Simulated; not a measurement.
# How settings change the result for AlP(100) slab, H on both faces (72 atoms), part 2 of 3

One fixed geometry of AlP(100) slab, H on both faces (72 atoms) is solved on a ladder of settings. A setting counts as converged where the r.m.s. difference of forces stays under 1 % of the r.m.s. force.

Kohn-Sham DFT, PBE, PAW (set soft_2), plane waves.

The cell: 18 Al, 18 P and 36 H. Caps of real hydrogen don't mimic the fractional bonds of a polar compound. Beside vacuum, support functions can miss their usual error bounds without a warning. Only the Γ point is sampled in the main run, in a cell whose shortest periodic width is 12 Å.

So far. Step 3 (Functional revPBE): Forces differ from the reference by 29 meV/Å r.m.s., 5.6 % of their size. Step 4 (Accuracy high): Forces differ from the reference by 0.09 meV/Å r.m.s., 0.017 % of their size, well within a tolerance of 1 %.

**5. Support functions low**

The cell is solved in localised support functions.

This step: Kohn-Sham DFT, PBE, PAW (set soft_2), localised support functions (low).

Input file input.yaml:

```yaml
crystal:
  lattice:
    - [11.58877, 0.0, 0.0]
    - [0.0, 11.58877, 0.0]
    - [0.0, 0.0, 15.8293]
  atoms:
    [... the 72 atom lines of step 2 ...]
kpoints:
  mp_grid: { grid: [1, 1, 1] }
hamiltonian:
  xc: pbe
scf:
  occupations: { method: fermi_dirac, width: 0.025 }
  eigensolver: { kind: { support_functions: { accuracy: low } } }
  mixing: { beta: 0.4 }
  max_iter: 150
output:
  forces: true
  populations: true
  dos:
    method: { smearing: { sigma: 0.08 } }
    de: 0.1
    projected:
      site_lists:
        Al: [Al]
        H: [H]
        P: [P]
        slab: [0, 1, 2, 3, 4, 5, 6, 7, 8, 9, 10, 11, 12, 13, 14, 15, 16, 17, 18, 19, 20, 21, 22, 23, 24, 25, 26, 27, 28, 29, 30, 31, 32, 33, 34, 35]
        hydrogen: [36, 37, 38, 39, 40, 41, 42, 43, 44, 45, 46, 47, 48, 49, 50, 51, 52, 53, 54, 55, 56, 57, 58, 59, 60, 61, 62, 63, 64, 65, 66, 67, 68, 69, 70, 71]
```

Launch:

```
> dft run input.yaml --threads 4 --pin off --max-ram 8192MiB --backend cpu --events-out ev --progress --plain --runs-dir out
```

Numbers of over 12 decimals in the logs are rounded to 6 here.

Log:

```text
Warning: scf.eigensolver.kind.support_functions: disabling space-group detection — the functions' gradient is summed over unrotated k-points, so no spatial operation reduces the k-mesh or symmetrises the density; time reversal is kept, so that k and −k are solved as one point where they differ and the mesh holds both, and exact exchange and, on two spinor components, a DFT+U term hold to it where the run has them: [...]
settings of this run that can trade accuracy for cost: scf.eigensolver.kind.support_functions; scf.eigensolver.kind.support_functions.accuracy: low [...]
[...]
Crystal: 72 atoms, lattice volume = 2125.869 Å³
Basis set: ecut = 420 eV, 41605 PW (Γ), exchange–correlation on 160×160×216 points (8 copies of the dense FFT grid, shifted against one another)
Bands: 108, of which v1, the nominal top of the filled ones, is band 90 counted from 1 (89 counted from 0)
Symmetry: 1 space group operations
k-points: 1
[...]
SCF iter   1: F=—  HF=-23839.382013 eV  |F-HF|=—  |Δ(HF+E_count)|=         —  Δρ=4.30e-2  dr2=6.92e1  ethr=1.00e-1
[...]
SCF iter  19: F=—  HF=-23843.114999 eV  |F-HF|=—  |Δ(HF+E_count)|=   1.40e-4  Δρ=4.17e-5  dr2=1.47e-4  ethr=3.60e-7  κ⁻¹=8.3e-9(r=7)
SCF iter  20: F=-23843.115127 eV  HF=-23843.115127 eV  |F-HF|=2.01e-7  |Δ(HF+E_count)|=   1.28e-4  Δρ=1.84e-6  dr2=2.27e-7  ethr=8.19e-8
SCF 1 converged in 20 iterations: F = -23843.117862 eV  dr2 = 2.27e-7
[...]
output.dos: on the support functions the solved levels are converged up to 0.661 eV from the Fermi level, so that the curves end at 0.169 eV, below the run's highest bands: a larger scf.n_extra_bands or scf.max_iter (beside forces or a stress its default or more) can extend them
SCF converged after 20 iterations
Stability not checked: this state was not tested for a lower state beside it, because the mixer in use, unlike msr1, does not test its closes by its own steps (another_mixer; see scf.mixing.algorithm and scf.lower_state_search)
Free energy (F): -23843.117862 eV
[...]
Internal energy: -23843.032213 eV  (E = F + TS)
E sigma→0 (E₀):  -23843.075038 eV
Entropy (-TS):   -0.085649 eV (-1.190 meV/atom)
Fermi energy:    0.745468 eV
[...]
Σ components = -23843.117862   (vs F -23843.117862, Δ=0.00e0)
--- Forces (eV/Å), atoms counted from 1 ---
  atom   1  Al     0.40783812    -0.07399092     1.02995252
  atom   2  P     -0.40444366     0.02858007    -0.13057892
  atom   3  Al    -0.20838680    -0.19491051     0.15111284
  atom   4  P     -0.39564937    -0.05080309    -0.78073811
[...]
atom  72  H      0.32712508     0.02293415     0.13469298
  max |Σ_I F_I| component: 4.74e-3 eV/Å
--- Band table (eV) ---
[...]
guard bands above this table: 10 of the run's 108 bands (output.publish_guard_bands: true publishes all)
--- Löwdin populations: 72 sites ---
  site symbol       q [e]
     0     Al      2.6679
     1      P      4.9209
     2     Al      2.5483
[...]
71      H      1.1275
  spilling = 0.012902 (of n_electrons = 180.000000)
[...]
```

Run time: 68 s. Hardware: 4 threads of Arm Neoverse V2, shared host; peak memory 2.5 GiB; 4.4 min of CPU time.

The program notes that the band table was not solved further than the SCF left it and it switched symmetry off.

Keys that differ from the reference: support_functions.accuracy = "low", scf.max_iter = 150 and scf.mixing.beta = 0.4.

Forces differ from the reference by 1.7 meV/Å r.m.s., 0.32 % of their size, within a tolerance of 1 %; the energy by -1.5 meV/atom. It took 68 s and 20 cycles; the reference's time can't be set against it, since the two runs asked for unlike analyses. The two runs also began from different starting densities, which bears on cycles and time.

**6. K-mesh 2×2×1**

Large cells are often run on few k-points; this run checks whether the reference had enough.

This step: Kohn-Sham DFT, PBE, PAW (set soft_2), plane waves.

input.yaml, the sections that differ from step 5:

```yaml
kpoints:
  mp_grid: { grid: [2, 2, 1] }
scf:
  occupations: { method: fermi_dirac, width: 0.025 }
output:
  forces: true
  populations: intrinsic
  dos:
    method: { smearing: { sigma: 0.15 } }
    de: 0.1
    projected:
      site_lists:
        Al: [Al]
        H: [H]
        P: [P]
        slab: [0, 1, 2, 3, 4, 5, 6, 7, 8, 9, 10, 11, 12, 13, 14, 15, 16, 17, 18, 19, 20, 21, 22, 23, 24, 25, 26, 27, 28, 29, 30, 31, 32, 33, 34, 35]
        hydrogen: [36, 37, 38, 39, 40, 41, 42, 43, 44, 45, 46, 47, 48, 49, 50, 51, 52, 53, 54, 55, 56, 57, 58, 59, 60, 61, 62, 63, 64, 65, 66, 67, 68, 69, 70, 71]
  eigenvalues: true
# crystal, hamiltonian: as in step 5
```

Log:

```text
[...]
Crystal: 72 atoms, lattice volume = 2125.869 Å³
Basis set: ecut = 420 eV, 41605 PW (Γ), exchange–correlation on 160×160×216 points (8 copies of the dense FFT grid, shifted against one another)
Bands: 162, of which v1, the nominal top of the filled ones, is band 90 counted from 1 (89 counted from 0)
Symmetry: 1 space group operations
[...]
k-points: 4
[...]
SCF iter   1: F=—  HF=-23845.783945 eV  |F-HF|=—  |Δ(HF+E_count)|=         —  Δρ=6.41e-3  dr2=6.20e0  ethr=1.77e-3  ⟨swp⟩=9.8  Hψ=4284  notcnv=0  defer=109
[...]
SCF iter  18: F=—  HF=-23845.068687 eV  |F-HF|=—  |Δ(HF+E_count)|=   3.74e-8  Δρ=1.84e-6  dr2=1.26e-7  ethr=1.58e-10  ⟨swp⟩=2.0  Hψ=639  notcnv=0  defer=228
SCF iter  19: F=-23845.068687 eV  HF=-23845.068687 eV  |F-HF|=1.27e-8  |Δ(HF+E_count)|=   2.14e-8  Δρ=1.04e-6  dr2=3.90e-8  ethr=5.56e-11  ⟨swp⟩=25.8  Hψ=5809  notcnv=0
SCF 1 converged in 19 iterations: F = -23845.068687 eV  dr2 = 3.90e-8
[...]
SCF converged after 19 iterations
Free energy (F): -23845.068687 eV
[...]
Internal energy: -23845.002028 eV  (E = F + TS)
E sigma→0 (E₀):  -23845.035358 eV
Entropy (-TS):   -0.066659 eV (-0.926 meV/atom)
Fermi energy:    0.873549 eV
[...]
Σ components = -23845.068687   (vs F -23845.068687, Δ=0.00e0)
--- Forces (eV/Å), atoms counted from 1 ---
  atom   1  Al     0.39851338    -0.06339605     1.17378653
  atom   2  P     -0.41777289     0.02827469    -0.19109895
  atom   3  Al    -0.18929544    -0.21248514     0.44548689
  atom   4  P     -0.38176238    -0.04642344    -0.80880545
[...]
atom  72  H      0.28748201     0.02035558     0.07202096
  max |Σ_I F_I| component: 1.91e-5 eV/Å
--- Band table (eV) ---
[...]
--- intrinsic populations: 72 sites ---
  site symbol       q [e]
     0     Al      2.7200
     1      P      4.9680
     2     Al      2.6182
[...]
71      H      1.1441
  spilling = 0.000000 (of n_electrons = 180.000000)
```

It took 56 s on 4 threads; peak memory 6.7 GiB; 3.5 min of CPU time.

Forces differ from the reference by 81 meV/Å r.m.s., 16 % of their size, far over a tolerance of 1 %; the energy by -29 meV/atom. It took 56 s and 19 cycles; the reference's time can't be set against it, since the two runs asked for unlike analyses. This is the tighter run, so the reference isn't converged in this setting (nor is this run shown to be).

**7. Cutoff 350 eV**

The basis is cut, and this run measures the price in accuracy. It goes from 420 to 350 eV.

Changes to input.yaml since step 6:

```diff
@@ -8,3 +8,3 @@
 kpoints:
-  mp_grid: { grid: [2, 2, 1] }
+  mp_grid: { grid: [1, 1, 1] }
 hamiltonian:
@@ -15,5 +15,5 @@
   forces: true
-  populations: intrinsic
+  populations: true
   dos:
-    method: { smearing: { sigma: 0.15 } }
+    method: { smearing: { sigma: 0.08 } }
     de: 0.1
@@ -27 +27,3 @@
   eigenvalues: true
+basis:
+  ecutwfc: "350 eV"
```

Log:

```text
Warning: basis.ecutwfc = 350 eV is below the records' recommended 420 eV, and the density's cutoff is lower with it unless basis.ecutrho_ratio is high enough to keep the records' density cutoff: compare with a run at a higher cutoff
[...]
Crystal: 72 atoms, lattice volume = 2125.869 Å³
Basis set: ecut = 350 eV, 31621 PW (Γ), exchange–correlation on 144×144×200 points (8 copies of the dense FFT grid, shifted against one another)
Bands: 162, of which v1, the nominal top of the filled ones, is band 90 counted from 1 (89 counted from 0)
Symmetry: 1 space group operations
[...]
k-points: 1
[...]
SCF iter   1: F=—  HF=-23842.755700 eV  |F-HF|=—  |Δ(HF+E_count)|=         —  Δρ=6.12e-3  dr2=4.90e0  ethr=1.77e-3  ⟨swp⟩=10.0  Hψ=1062  notcnv=0  defer=21
[...]
SCF iter  16: F=—  HF=-23842.535034 eV  |F-HF|=—  |Δ(HF+E_count)|=   1.42e-7  Δρ=2.03e-6  dr2=1.64e-7  ethr=5.20e-9  ⟨swp⟩=1.0  Hψ=107  notcnv=0  defer=53
SCF iter  17: F=-23842.535034 eV  HF=-23842.535034 eV  |F-HF|=3.71e-9  |Δ(HF+E_count)|=   2.52e-8  Δρ=1.09e-6  dr2=3.46e-8  ethr=5.56e-11  ⟨swp⟩=20.0  Hψ=1373  notcnv=0
SCF 1 converged in 17 iterations: F = -23842.535034 eV  dr2 = 3.46e-8
[...]
SCF converged after 17 iterations
Free energy (F): -23842.535034 eV
[...]
Internal energy: -23842.449451 eV  (E = F + TS)
E sigma→0 (E₀):  -23842.492242 eV
Entropy (-TS):   -0.085583 eV (-1.189 meV/atom)
Fermi energy:    0.748913 eV
[...]
Σ components = -23842.535034   (vs F -23842.535034, Δ=0.00e0)
--- Forces (eV/Å), atoms counted from 1 ---
  atom   1  Al     0.40720730    -0.07423592     1.03117343
  atom   2  P     -0.40677125     0.02884577    -0.11824790
  atom   3  Al    -0.20946488    -0.19462631     0.14865651
  atom   4  P     -0.39523129    -0.05076272    -0.78128551
[...]
atom  72  H      0.31951158     0.02278790     0.13907833
  max |Σ_I F_I| component: 1.25e-4 eV/Å
--- Band table (eV) ---
[...]
--- Löwdin populations: 72 sites ---
  site symbol       q [e]
     0     Al      2.6677
     1      P      4.9216
     2     Al      2.5487
[...]
71      H      1.1273
  spilling = 0.012893 (of n_electrons = 180.000000)
```

The job ended after 10 s (4 threads; peak memory 1.2 GiB).

The program notes that the cutoff lies under the one recommended for these potentials.

Forces differ from the reference by 4.2 meV/Å r.m.s., 0.81 % of their size, within a tolerance of 1 %; the energy by +6.6 meV/atom.

**8. Own harder PAW set (900 eV)**

The potentials are swapped, which tests an error that a higher cutoff doesn't remove. The valence count goes from 180 to 324 electrons, so the frozen core changes too. Besides, the cutoff goes from 420 to 900 eV.

This step: Kohn-Sham DFT, PBE, PAW (dft set), plane waves.

Changes to input.yaml since step 7:

```diff
@@ -11,2 +11,3 @@
   xc: pbe
+  pseudopotentials: { kind: paw, source: dft }
 scf:
@@ -27,3 +28 @@
   eigenvalues: true
-basis:
-  ecutwfc: "350 eV"
```

Log:

```text
[...]
Crystal: 72 atoms, lattice volume = 2125.869 Å³
Basis set: ecut = 900 eV, 130381 PW (Γ), exchange–correlation on 256×256×360 points (8 copies of the dense FFT grid, shifted against one another)
Bands: 234, of which v1, the nominal top of the filled ones, is band 162 counted from 1 (161 counted from 0)
Symmetry: 1 space group operations
[...]
k-points: 1
[...]
SCF iter   1: F=—  HF=-57949.423745 eV  |F-HF|=—  |Δ(HF+E_count)|=         —  Δρ=5.05e-2  dr2=8.12e1  ethr=3.10e-3  ⟨swp⟩=9.0  Hψ=1272  notcnv=0  defer=11
[...]
SCF iter  22: F=—  HF=-57927.560434 eV  |F-HF|=—  |Δ(HF+E_count)|=   2.64e-8  Δρ=1.79e-6  dr2=1.25e-7  ethr=8.53e-11  ⟨swp⟩=2.0  Hψ=234  notcnv=0  defer=53
SCF iter  23: F=-57927.560434 eV  HF=-57927.560434 eV  |F-HF|=4.37e-8  |Δ(HF+E_count)|=   2.55e-8  Δρ=1.09e-6  dr2=4.76e-8  ethr=3.09e-11  ⟨swp⟩=23.0  Hψ=1616  notcnv=0
SCF 1 converged in 23 iterations: F = -57927.560434 eV  dr2 = 4.76e-8
[...]
SCF converged after 23 iterations
Free energy (F): -57927.560434 eV
[...]
Internal energy: -57927.474016 eV  (E = F + TS)
E sigma→0 (E₀):  -57927.517225 eV
Entropy (-TS):   -0.086418 eV (-1.200 meV/atom)
Fermi energy:    1.025280 eV
[...]
Σ components = -57927.560434   (vs F -57927.560434, Δ=0.00e0)
--- Forces (eV/Å), atoms counted from 1 ---
  atom   1  Al     0.40695574    -0.07376431     1.02847515
  atom   2  P     -0.40425573     0.02821445    -0.13058075
  atom   3  Al    -0.20806535    -0.19477798     0.14733979
  atom   4  P     -0.39474186    -0.05076757    -0.77426177
[...]
atom  72  H      0.33717049     0.02307014     0.13090866
  max |Σ_I F_I| component: 8.10e-5 eV/Å
--- Band table (eV) ---
[...]
--- Löwdin populations: 72 sites ---
  site symbol       q [e]
     0     Al     10.7127
     1      P      4.8991
     2     Al     10.6011
[...]
71      H      1.1084
  spilling = 0.007340 (of n_electrons = 324.000000)
```

The job ended after 73 s (4 threads; peak memory 5.8 GiB).

Keys that differ from the reference: hamiltonian.pseudopotentials.kind = "paw" and hamiltonian.pseudopotentials.source = "dft".

Forces differ from the reference by 4.8 meV/Å r.m.s., 0.92 % of their size. It took 73 s and 23 cycles; the reference's time can't be set against it, since the two runs asked for unlike analyses.

**9. Cutoff 600 eV**

A higher cutoff tests whether the basis of the reference is converged. It goes from 420 to 600 eV.

This step: Kohn-Sham DFT, PBE, PAW (set soft_2), plane waves.

Changes to input.yaml since step 8:

```diff
@@ -11,3 +11,2 @@
   xc: pbe
-  pseudopotentials: { kind: paw, source: dft }
 scf:
@@ -28 +27,3 @@
   eigenvalues: true
+basis:
+  ecutwfc: "600 eV"
```

Log:

```text
[...]
Crystal: 72 atoms, lattice volume = 2125.869 Å³
Basis set: ecut = 600 eV, 71059 PW (Γ), exchange–correlation on 192×192×256 points (8 copies of the dense FFT grid, shifted against one another)
Bands: 162, of which v1, the nominal top of the filled ones, is band 90 counted from 1 (89 counted from 0)
Symmetry: 1 space group operations
[...]
k-points: 1
[...]
SCF iter   1: F=—  HF=-23843.328424 eV  |F-HF|=—  |Δ(HF+E_count)|=         —  Δρ=6.39e-3  dr2=5.36e0  ethr=1.77e-3  ⟨swp⟩=10.0  Hψ=1062  notcnv=0  defer=22
[...]
SCF iter  17: F=—  HF=-23843.098620 eV  |F-HF|=—  |Δ(HF+E_count)|=   3.78e-9  Δρ=1.95e-6  dr2=3.39e-7  ethr=1.50e-10  ⟨swp⟩=2.0  Hψ=108  notcnv=0
SCF iter  18: F=-23843.098620 eV  HF=-23843.098620 eV  |F-HF|=1.95e-8  |Δ(HF+E_count)|=   4.74e-9  Δρ=5.04e-7  dr2=2.23e-8  ethr=5.56e-11  ⟨swp⟩=3.0  Hψ=468  notcnv=0
SCF 1 converged in 18 iterations: F = -23843.098620 eV  dr2 = 2.23e-8
[...]
SCF converged after 18 iterations
Free energy (F): -23843.098620 eV
[...]
Internal energy: -23843.012969 eV  (E = F + TS)
E sigma→0 (E₀):  -23843.055794 eV
Entropy (-TS):   -0.085652 eV (-1.190 meV/atom)
Fermi energy:    0.745555 eV
[...]
Σ components = -23843.098620   (vs F -23843.098620, Δ=0.00e0)
--- Forces (eV/Å), atoms counted from 1 ---
  atom   1  Al     0.40769998    -0.07397567     1.03005614
  atom   2  P     -0.40455338     0.02858353    -0.12968883
  atom   3  Al    -0.20847815    -0.19497673     0.15065033
  atom   4  P     -0.39558289    -0.05082528    -0.78059634
[...]
atom  72  H      0.32687649     0.02291630     0.13497692
  max |Σ_I F_I| component: 4.11e-5 eV/Å
--- Band table (eV) ---
[...]
--- Löwdin populations: 72 sites ---
  site symbol       q [e]
     0     Al      2.6680
     1      P      4.9209
     2     Al      2.5484
[...]
71      H      1.1275
  spilling = 0.012900 (of n_electrons = 180.000000)
```

Elapsed: 24 s, on 4 threads; peak memory 2.4 GiB.

Forces differ from the reference by 1.3 meV/Å r.m.s., 0.26 % of their size, well within a tolerance of 1 %; the energy by -1.2 meV/atom. It took 24 s and 18 cycles; the reference's time can't be set against it, since the two runs asked for unlike analyses.

**10. The ladder side by side**

Each row is set against the plane-wave reference (Kohn-Sham DFT, PBE, PAW (set soft_2), plane waves; r.m.s. force component 0.520 eV/Å). Energies are set beside the reference only for runs with its functional, potentials and electron count. Times are for 4 threads of Arm Neoverse V2, shared host. The reference's time includes grids, which some other runs skip.

| run | Δ force, r.m.s. (meV/Å) | share of r.m.s. force (%) | Δ energy (meV/atom) | cycles | time | host memory (GiB) |
| --- | --- | --- | --- | --- | --- | --- |
| reference | - | - | - | 19 | 14 s | 1.5 |
| functional revPBE | 29.2 | 5.61 | - | 22 | 17 s | 1.6 |
| accuracy high | 0.09 | 0.0172 | 0 | 18 | 14 s | 1.7 |
| support functions low | 1.66 | 0.32 | -1.51 | 20 | 68 s | 2.5 |
| k-mesh 2×2×1 | 81.0 | 15.6 | -28.6 | 19 | 56 s | 6.7 |
| cutoff 350 eV | 4.2 | 0.808 | 6.59 | 17 | 10 s | 1.2 |
| own harder PAW set (900 eV) | 4.79 | 0.922 | - | 23 | 73 s | 5.8 |
| cutoff 600 eV | 1.34 | 0.258 | -1.24 | 18 | 24 s | 2.4 |

[end of part 2 of 3]

[Logs are printed without paths, hosts, clocks, repeated set-up lines and the standing remarks that a program may print on its own settings, such as how far it seeks lower states.]

[Hosts, paths, dates, database ids (printed as entryN), source tags and the programs' standing remarks are cut or masked in the printed files.]
